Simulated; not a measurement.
# Simulated STM of Pd(110) with every third atom of each close-packed row removed, part 2 of 3

Wanted: filled- and empty-state images of Pd(110) with every third atom of each close-packed row removed.

Plane-wave DFT, PBE, built-in PAW (the session's first sound run).

So far, work function, upper face (eV): step 2 (relaxation) 4.70.

## (3) Images and spectra

This step: plane-wave DFT, PBE, built-in PAW; Tersoff-Hamann images.

In the Tersoff-Hamann model the current follows the density of the states between the Fermi level and the bias, at the tip's place. That density is a faint tail, so the mesh is dense, empty bands are added and converged tightly, and narrow windows give the spectrum.

input.yaml reads:

```yaml
crystal:
  lattice:
    - [3.89, 0.0, 0.0]
    - [0.0, 8.2519361364, 0.0]
    - [0.0, 0.0, 22.5012907576]
  atoms:
    - { symbol: Pd, position: [0.0, 1.7e-09, 0.377756107] }
    - { symbol: Pd, position: [0.0, 0.3333333317, 0.377756107] }
    - { symbol: Pd, position: [0.0, 0.6666666667, 0.377756107] }
    - { symbol: Pd, position: [0.5, 0.1666666667, 0.4388780535] }
    - { symbol: Pd, position: [0.5, 0.5000000017, 0.4388780535] }
    - { symbol: Pd, position: [0.5, 0.8333333317, 0.4388780535] }
    - { symbol: Pd, position: [0.0, -0.0008730467, 0.500528415] }
    - { symbol: Pd, position: [0.0, 0.33420638, 0.500528415] }
    - { symbol: Pd, position: [0.0, 0.6666666667, 0.5051180856] }
    - { symbol: Pd, position: [0.5, 0.1666666667, 0.5651878778] }
    - { symbol: Pd, position: [0.5, 0.5043042635, 0.5665663828] }
    - { symbol: Pd, position: [0.5, 0.8290290698, 0.5665663828] }
    - { symbol: Pd, position: [0.0, -0.0029270375, 0.620811333] }
    - { symbol: Pd, position: [0.0, 0.3362603708, 0.620811333] }
kpoints:
  mp_grid: { grid: [16, 8, 1] }
hamiltonian:
  xc: pbe
scf:
  occupations: { method: fermi_dirac, width: 0.05 }
  convergence: { dr2_threshold: 1.0e-09 }
  n_extra_bands: 28
efield:
  axis: 3
  dipole_correction: true
  ramp_position: 0.97
  ramp_width: 0.06
output:
  band_densities:
    - { e_range: [-0.1, 0] }
    - { e_range: [-0.5, 0] }
    - { e_range: [-1.0, 0] }
    - { e_range: [0, 0.1] }
    - { e_range: [0, 0.5] }
    - { e_range: [0, 1.0] }
    - { e_range: [-2.0, -1.8] }
    - { e_range: [-1.8, -1.6] }
    - { e_range: [-1.6, -1.4] }
    - { e_range: [-1.4, -1.2] }
    - { e_range: [-1.2, -1.0] }
    - { e_range: [-1.0, -0.8] }
    - { e_range: [-0.8, -0.6] }
    - { e_range: [-0.6, -0.4] }
    - { e_range: [-0.4, -0.2] }
    - { e_range: [-0.2, 0.0] }
    - { e_range: [0.0, 0.2] }
    - { e_range: [0.2, 0.4] }
    - { e_range: [0.4, 0.6] }
    - { e_range: [0.6, 0.8] }
    - { e_range: [0.8, 1.0] }
    - { e_range: [1.0, 1.2] }
    - { e_range: [1.2, 1.4] }
    - { e_range: [1.4, 1.6] }
    - { e_range: [1.6, 1.8] }
    - { e_range: [1.8, 2.0] }
  band_residual_tolerance: 0.0001
  dos: { projected: true, e_range: [-5, 4] }
  write_potential: true
  write_density: true
  volumetric_format: npy
```

Launch:

```bash
dft run input.yaml --threads 4 --pin off --max-ram 6144MiB --backend cpu --events-out ev --progress --plain --runs-dir out
```

Numbers of over 12 decimals in the logs are rounded to 6 here.

The log of the run:

```text
[...]
Crystal: 14 atoms, lattice volume = 722.292 Å³
Basis set: ecut = 420 eV, 14173 PW (Γ)
Bands: 154, of which v1, the nominal top of the filled ones, is band 126 counted from 1 (125 counted from 0)
Symmetry: 4 space group operations
[...]
k-points: 45 of 128
[...]
SCF iter   1: F=—  HF=-97613.327699 eV  |F-HF|=—  |Δ(HF+E_count)|=         —  Δρ=7.14e-3  dr2=1.44e0  ethr=1.77e-3  p=-0.009 e·Å  D=-2.21e-3 V/Å  ΔV_dip=0.05 eV  dr2_dipole=1.60e-1  V_vac-E_F(+/−)=4.63/4.58 eV  ⟨swp⟩=7.8  Hψ=30313  notcnv=0  defer=252
[...]
SCF iter  15: F=-97613.284504 eV  HF=-97613.284504 eV  |F-HF|=1.02e-10  |Δ(HF+E_count)|=   1.14e-8  Δρ=2.12e-7  dr2=7.03e-10  ethr=1.00e-12  p=0.018 e·Å  D=4.47e-3 V/Å  ΔV_dip=-0.10 eV  dr2_dipole=8.92e-12  V_vac-E_F(+/−)=4.72/4.82 eV  ⟨swp⟩=21.4  Hψ=33783  notcnv=0
SCF 1 converged in 15 iterations: F = -97613.284504 eV  dr2 = 7.03e-10
[...]
SCF converged after 15 iterations
Free energy (F): -97613.284504 eV
[...]
Internal energy: -97613.019554 eV  (E = F + TS)
E sigma→0 (E₀):  -97613.152029 eV
Entropy (-TS):   -0.264951 eV (-18.925 meV/atom)
Fermi energy:    2.230368 eV
Dipole field:    D = 0.004469 V/Å  (p = 0.017840 e·Å, saw-weighted, corrected)
Work function:   Φ+ = 4.7203 eV   Φ− = 4.8209 eV
[...]
--- Band table (eV; the first three rows and the last of 45) ---
  k-point 0: bands = [... 122 lower, 2.0600, 2.0810, 2.1413, 2.2238, 2.3134, 2.3704, 2.3940, 2.4635, ... 24 higher]
  k-point 1: bands = [... 122 lower, 2.0626, 2.0831, 2.1266, 2.2821, 2.3679, 2.3798, 2.5163, 2.5547, ... 24 higher]
  k-point 2: bands = [... 122 lower, 2.0691, 2.1198, 2.1286, 2.2495, 2.3209, 2.3356, 2.5364, 2.5460, ... 24 higher]
  k-point 44: bands = [... 122 lower, 2.2878, 2.2888, 2.3189, 2.3450, 2.5298, 2.6586, 2.6876, 2.7411, ... 24 higher]
--- Band densities, each state counted as filled ---
  window                                       electrons  max residual (eV)  cut levels
  e_range: [-0.1, 0]                            3.625000             3.9e-6           0
  e_range: [-0.5, 0]                           19.703125             3.9e-6           0
  e_range: [-1, 0]                             36.765625             3.9e-6           0
  e_range: [0, 0.1]                             2.968750             1.2e-5           0
  e_range: [0, 0.5]                             7.062500             4.8e-5           0
  e_range: [0, 1]                               9.312500             4.8e-5           0
  e_range: [-2, -1.8]                           6.718750             2.2e-6           0
  e_range: [-1.8, -1.6]                         6.015625             1.7e-6           0
  e_range: [-1.6, -1.4]                         5.828125             1.9e-6           0
  e_range: [-1.4, -1.2]                         5.484375             1.9e-6           0
  e_range: [-1.2, -1]                           6.625000             1.8e-6           0
  e_range: [-1, -0.8]                           6.765625             1.9e-6           0
  e_range: [-0.8, -0.6]                         6.984375             2.1e-6           0
  e_range: [-0.6, -0.4]                         8.125000             2.2e-6           0
  e_range: [-0.4, -0.2]                         7.593750             2.2e-6           0
  e_range: [-0.2, 0]                            7.296875             3.9e-6           0
  e_range: [0, 0.2]                             4.984375             2.7e-5           0
  e_range: [0.2, 0.4]                           1.734375             4.8e-5           0
  e_range: [0.4, 0.6]                           0.703125             3.3e-5           0
  e_range: [0.6, 0.8]                           0.921875             3.1e-5           0
  e_range: [0.8, 1]                             0.968750             3.5e-5           0
  e_range: [1, 1.2]                             0.734375             3.5e-5           0
  e_range: [1.2, 1.4]                           0.812500             3.0e-5           0
  e_range: [1.4, 1.6]                           0.765625             3.0e-5           0
  e_range: [1.6, 1.8]                           0.656250             2.5e-5           0
  e_range: [1.8, 2]                             1.000000             3.0e-5           0
```

The job ended after 5.1 min (4 threads of Arm Neoverse V1, shared host; peak memory 5.7 GiB).

Reading the cycles: dr2 is the Hartree energy of the density residual (eV), the measure of convergence; HF is the Harris–Foulkes estimate of the energy, which meets the free energy F at convergence.

This step gave:

| Quantity | Value |
| --- | --- |
| energy at zero smearing | -97613.1520 eV |
| work function, upper face | 4.720 eV |
| work function, lower face | 4.821 eV |
| dipole along the normal | 0.01784 e·Å |
| decay constant at -0.1 V | 1.285 Å⁻¹ |
| decay constant at -0.5 V | 1.275 Å⁻¹ |
| decay constant at -1 V | 1.269 Å⁻¹ |
| decay constant at +0.1 V | 1.272 Å⁻¹ |
| decay constant at +0.5 V | 1.157 Å⁻¹ |
| decay constant at +1 V | 1.044 Å⁻¹ |
| step between the vacuum levels | -0.1006 eV |

Tip height over the top atom over a1 and a2. Constant current at the density 7.712e-07 e/Å^3, sample bias +0.1 V.

Ten even steps from '_' (3.43 Å) to '@' (4.20 Å), each cell a mean:
```
@@@@@@@@@@@@@@%%%%%%%%############%%%%%%%%@@@@@@@@@@@@
@@@@@@@@@@%%%%%%%%####################%%%%%%%%@@@@@@@@
%%%%%%%%%%########********************########%%%%%%%%
**************++++++++============++++++++************
++++++++========------------------------========++++++
------::::::::::........................::::::::::----
............________________________________..........
..............____________________________............
--------::::::::::....................::::::::::------
++++++++==========--------------------==========++++++
####**********++++++++============++++++++**********##
%%%%%%%%%%%%######********************######%%%%%%%%%%
@@@@@@@@@@%%%%%%%%####################%%%%%%%%@@@@@@@@
@@@@@@@@@@@@@@%%%%%%%%############%%%%%%%%@@@@@@@@@@@@
@@@@@@@@@@@@@@@@%%%%%%%%%%####%%%%%%%%%%@@@@@@@@@@@@@@
@@@@@@@@@@@@@@%%%%%%%%%%%%%%%%%%%%%%%%%%%%@@@@@@@@@@@@
@@@@@@@@%%%%%%%%%%%%%%%%########%%%%%%%%%%%%%%%%@@@@@@
%%%%%%%%%%%%%%%%%%%%%%############%%%%%%%%%%%%%%%%%%%%
%%%%%%%%%%%%%%%%%%%%%%############%%%%%%%%%%%%%%%%%%%%
@@@@@@@@@@%%%%%%%%%%%%%%########%%%%%%%%%%%%%%@@@@@@@@
@@@@@@@@@@@@@@%%%%%%%%%%%%%%%%%%%%%%%%%%%%@@@@@@@@@@@@
@@@@@@@@@@@@@@@@%%%%%%%%%%####%%%%%%%%%%@@@@@@@@@@@@@@
```
Columns: a1 from 0 to 0.963; rows upwards: a2 from 0 to 0.967.

Tip height over the top atom over a1 and a2. Constant current at the density 4.017e-05 e/Å^3, sample bias +1 V.

Ten even steps from '_' (3.41 Å) to '@' (4.25 Å), each cell a mean:
```
%%%%%%%%%%%%%%%%########################%%%%%%%%%%%%%%
##################********************################
****************++++++++++++++++++++++++**************
++++++++==============------------==============++++++
----------------::::::::::::::::::::::::--------------
::::::..................________..................::::
........________________________________________......
........________________________________________......
::::::::::....................................::::::::
----------------::::::::::::::::::::::::--------------
++++++++++================----================++++++++
******************++++++++++++++++++++****************
##################********************################
%%%%%%%%%%%%%%%%########################%%%%%%%%%%%%%%
@@@@@@@@@@%%%%%%%%%%%%%%%%%%%%%%%%%%%%%%%%%%%%@@@@@@@@
@@@@@@@@@@@@@@@@%%%%%%%%%%%%%%%%%%%%%%%%@@@@@@@@@@@@@@
@@@@@@@@@@@@@@@@@@@@%%%%%%%%%%%%%%%%@@@@@@@@@@@@@@@@@@
@@@@@@@@@@@@@@@@@@@@@@%%%%%%%%%%%%@@@@@@@@@@@@@@@@@@@@
@@@@@@@@@@@@@@@@@@@@@@%%%%%%%%%%%%@@@@@@@@@@@@@@@@@@@@
@@@@@@@@@@@@@@@@@@@@%%%%%%%%%%%%%%%%@@@@@@@@@@@@@@@@@@
@@@@@@@@@@@@@@@@%%%%%%%%%%%%%%%%%%%%%%%%@@@@@@@@@@@@@@
@@@@@@@@@@%%%%%%%%%%%%%%%%%%%%%%%%%%%%%%%%%%%%@@@@@@@@
```
Columns: a1 from 0 to 0.963; rows upwards: a2 from 0 to 0.967.

Tip height over the top atom over a1 and a2. Constant current at the density 2.811e-04 e/Å^3, sample bias -0.5 V.

Ten even steps from '0' (1.62 Å) to '9' (2.85 Å), each cell a mean:
```
999999888776666667788899999
999988877766555566777888999
888877766655444455666777888
666665554443333334445556666
444443333222222222233334444
222111111100000000111111122
000000000000000000000000000
000000000000000000000000000
222221111111000011111112222
444444333222222222233344444
666665554443333334445556666
888877776655444455667777888
999988877766555566777888999
999999888776666667788899999
999999888776666667788899999
999999887766655666778899999
999888877665555556677888899
888887776655544555667778888
888887776655544555667778888
999888877665555556677888899
999999887776655667778899999
999999988776666667788999999
```
Columns: a1 from 0 to 0.963; rows upwards: a2 from 0 to 0.967.

Tip height over the top atom over a1 and a2. Constant current at the density 5.662e-04 e/Å^3, sample bias -1 V.

Values in Å, 12 rows by 16 columns, each cell a mean:
```
2.76 2.75 2.72 2.66 2.60 2.52 2.44 2.38 2.36 2.40 2.47 2.55 2.63 2.69 2.73 2.75
2.57 2.56 2.53 2.48 2.42 2.35 2.27 2.22 2.21 2.24 2.30 2.37 2.44 2.50 2.54 2.57
2.20 2.19 2.16 2.12 2.07 2.03 1.99 1.96 1.96 1.97 2.00 2.04 2.09 2.14 2.17 2.19
1.79 1.79 1.78 1.77 1.76 1.76 1.76 1.77 1.77 1.77 1.76 1.76 1.77 1.77 1.78 1.79
1.94 1.93 1.91 1.89 1.87 1.85 1.84 1.83 1.83 1.83 1.84 1.86 1.88 1.90 1.92 1.93
2.37 2.35 2.32 2.28 2.22 2.16 2.10 2.07 2.06 2.08 2.13 2.18 2.24 2.30 2.34 2.36
2.67 2.66 2.63 2.57 2.51 2.44 2.36 2.30 2.29 2.32 2.39 2.47 2.54 2.60 2.64 2.66
2.80 2.78 2.75 2.70 2.63 2.56 2.47 2.41 2.39 2.43 2.51 2.59 2.66 2.73 2.77 2.79
2.80 2.78 2.75 2.70 2.62 2.54 2.45 2.38 2.36 2.41 2.49 2.58 2.66 2.72 2.77 2.79
2.74 2.72 2.69 2.63 2.55 2.47 2.37 2.30 2.28 2.33 2.41 2.50 2.59 2.66 2.70 2.73
2.76 2.75 2.71 2.65 2.58 2.49 2.40 2.33 2.31 2.35 2.44 2.53 2.61 2.68 2.73 2.75
2.81 2.80 2.77 2.71 2.64 2.56 2.47 2.41 2.39 2.43 2.51 2.60 2.67 2.74 2.78 2.81
```
Columns: a1 from 0 to 0.963; rows upwards: a2 from 0 to 0.967.

Density over a1 and a2. Constant height 4 Å over the top atom, sample bias -0.1 V.

Ten even steps from '0' (0.21 × 1e-6 e/Å³) to '9' (2.87 × 1e-6 e/Å³), each cell a mean:
```
999887665443333334456678899
888776654433333333445667788
666555443322222222334455566
443333222211111111222233334
222221111110000001111112222
111000000000000000000000011
000000000000000000000000000
000000000000000000000000000
111100000000000000000000111
222221111110000001111112222
444333322211111111222333344
666655443332222223334455666
888776654433333333445667788
999887765443333334456778899
999987765544333344556778999
999887665444333344456678899
888776655443333334455667788
777766554433333333445566777
777766554433333333445566777
888777655443333334455677788
999887665544333344556678899
999988765544333344556788999
```
Columns: a1 from 0 to 0.963; rows upwards: a2 from 0 to 0.967.

The local density of states 4 A over the top atom by energy, zero at the Fermi level; values in e/(Å³ eV):

| energy (eV) | mean over the cell | over Pd (atom 13) |
| --- | --- | --- |
| -1.90 | 2.4e-6 | 3.7e-6 |
| -1.70 | 3.0e-6 | 3.9e-6 |
| -1.50 | 3.4e-6 | 5.7e-6 |
| -1.30 | 4.3e-6 | 6.7e-6 |
| -1.10 | 6.9e-6 | 1.0e-5 |
| -0.90 | 1.0e-5 | 1.6e-5 |
| -0.70 | 1.7e-5 | 2.6e-5 |
| -0.50 | 1.5e-5 | 2.3e-5 |
| -0.30 | 1.0e-5 | 1.7e-5 |
| -0.10 | 1.2e-5 | 2.5e-5 |
| -0.05 | 1.3e-5 | 2.9e-5 |
| 0.05 | 7.7e-6 | 1.3e-5 |
| 0.10 | 8.6e-6 | 1.5e-5 |
| 0.30 | 7.9e-6 | 1.2e-5 |
| 0.50 | 3.9e-5 | 5.8e-5 |
| 0.70 | 8.3e-5 | 1.2e-4 |
| 0.90 | 6.2e-5 | 9.5e-5 |
| 1.10 | 4.6e-5 | 6.3e-5 |
| 1.30 | 3.7e-5 | 5.2e-5 |
| 1.50 | 4.7e-5 | 6.7e-5 |
| 1.70 | 3.6e-5 | 4.5e-5 |
| 1.90 | 4.8e-5 | 7.3e-5 |

States from 0 to 0.5 eV. Table of planar mean of the window's density by height over the top atom:

| height over the top atom (Å) | planar mean of the window's density (e/Å³) |
| --- | --- |
| 1.50 | 0.00144 |
| 1.75 | 8.4e-4 |
| 2.00 | 4.8e-4 |
| 2.25 | 2.8e-4 |
| 2.50 | 1.6e-4 |
| 2.75 | 8.9e-5 |
| 3.00 | 5.1e-5 |
| 3.25 | 2.9e-5 |
| 3.50 | 1.6e-5 |
| 3.75 | 9.0e-6 |
| 4.00 | 5.1e-6 |
| 4.25 | 2.8e-6 |
| 4.50 | 1.6e-6 |
| 4.75 | 8.9e-7 |
| 5.00 | 5.0e-7 |
| 5.25 | 2.8e-7 |
| 5.50 | 1.6e-7 |
| 5.75 | 8.9e-8 |
| 6.00 | 5.1e-8 |
| 6.25 | 2.9e-8 |
| 6.50 | 1.6e-8 |
| 6.75 | 9.5e-9 |
| 7.00 | 5.6e-9 |

Projected DOS per atom over height of the atomic layer and energy from the Fermi level. Layers: Pd3 Pd3 Pd3 Pd3 Pd2 from below.

Ten even steps from '0' (0.01 states/eV) to '9' (3.34 states/eV), each cell a mean:
```
00000
00000
00000
00000
00000
00000
00000
00000
00000
55544
97579
85478
75558
83547
75567
66666
56466
57465
25552
25741
15841
01110
```
Columns: height of the atomic layer (Å) from 8.5 to 14.0 (not evenly spaced); rows upwards: energy from the Fermi level (eV) from -4.97 to 3.92.

Band density in the cb plane at fractional x = 0.000, with atoms of Pd within 0.2 Å of it.

Values in Å⁻³, 12 rows by 16 columns, each cell a mean:
```
0.00 0.00 0.00 0.00 0.01 0.08 0.04 0.02 0.09 0.02 0.04 0.09 0.01 0.00 0.00 0.00
0.00 0.00 0.00 0.00 0.00 0.01 0.00 0.00 0.01 0.00 0.01 0.01 0.00 0.00 0.00 0.00
0.00 0.00 0.00 0.00 0.00 0.02 0.01 0.00 0.02 0.00 0.00 0.00 0.00 0.00 0.00 0.00
0.00 0.00 0.00 0.00 0.01 0.10 0.04 0.01 0.10 0.02 0.00 0.00 0.00 0.00 0.00 0.00
0.00 0.00 0.00 0.00 0.01 0.09 0.03 0.01 0.08 0.02 0.00 0.00 0.00 0.00 0.00 0.00
0.00 0.00 0.00 0.00 0.00 0.01 0.00 0.00 0.01 0.00 0.00 0.00 0.00 0.00 0.00 0.00
0.00 0.00 0.00 0.00 0.00 0.02 0.01 0.00 0.02 0.00 0.01 0.03 0.00 0.00 0.00 0.00
0.00 0.00 0.00 0.00 0.01 0.10 0.05 0.03 0.14 0.03 0.06 0.11 0.01 0.00 0.00 0.00
0.00 0.00 0.00 0.00 0.01 0.09 0.03 0.02 0.09 0.02 0.04 0.09 0.01 0.00 0.00 0.00
0.00 0.00 0.00 0.00 0.00 0.01 0.00 0.00 0.01 0.00 0.00 0.01 0.00 0.00 0.00 0.00
0.00 0.00 0.00 0.00 0.00 0.02 0.01 0.00 0.02 0.00 0.01 0.02 0.00 0.00 0.00 0.00
0.00 0.00 0.00 0.00 0.01 0.11 0.04 0.03 0.13 0.03 0.06 0.11 0.01 0.00 0.00 0.00
```
Columns run along c (16.0 Å, from fractional 0.13 to 0.84 of the cell), rows up along b (8.3 Å). Atoms in or near the plane, at fractional coordinates: Pd at (0.38, 0.00), Pd at (0.38, 0.33), Pd at (0.38, 0.67), Pd at (0.50, 0.00), Pd at (0.50, 0.33), Pd at (0.51, 0.67), Pd at (0.62, 0.00), Pd at (0.62, 0.34).

Band density in the cb plane at fractional x = 0.000, with atoms of Pd within 0.2 Å of it.

Ten steps, logarithmic in the rise over the least value, from '0' (0.0 Å⁻³) to '9' (1.1 Å⁻³), each cell a mean:
```
00000000000136889741378886226898752100000000
00000000000124677530246763114687532000000000
00000000000012333210013331002454321000000000
00000000000011111100001110001122110000000000
00000000000123444310023442100011000000000000
00000000000135787641146775210000000000000000
00000000001247999851268887420000000000000000
00000000001247999951268987420000000000000000
00000000000135788741146875310000000000000000
00000000000123455320024542100000000000000000
00000000000011111100001110000122110000000000
00000000000011233210012321001344321000000000
00000000000124566520146653113677532000000000
00000000000135888741368875225898752100000000
00000000000136899841478986226999853100000000
00000000000135788741267875215788642100000000
00000000000123566420135653102566421000000000
00000000000011222200012221000122110000000000
00000000000011222100012210000122110000000000
00000000000013455420135542102465421000000000
00000000000135788731257875214788642100000000
00000000000136899841378986226999853100000000
```
Columns run along c (16.0 Å, from fractional 0.13 to 0.84 of the cell), rows up along b (8.3 Å). Atoms in or near the plane, at fractional coordinates: Pd at (0.38, 0.00), Pd at (0.38, 0.33), Pd at (0.38, 0.67), Pd at (0.50, 0.00), Pd at (0.50, 0.33), Pd at (0.51, 0.67), Pd at (0.62, 0.00), Pd at (0.62, 0.34).

[end of part 2 of 3]

[Logs are printed without paths, hosts, clocks, repeated set-up lines and the standing remarks that a program may print on its own settings, such as how far it seeks lower states.]

[Hosts, paths, dates, database ids (printed as entryN), source tags and the programs' standing remarks are cut or masked in the printed files.]
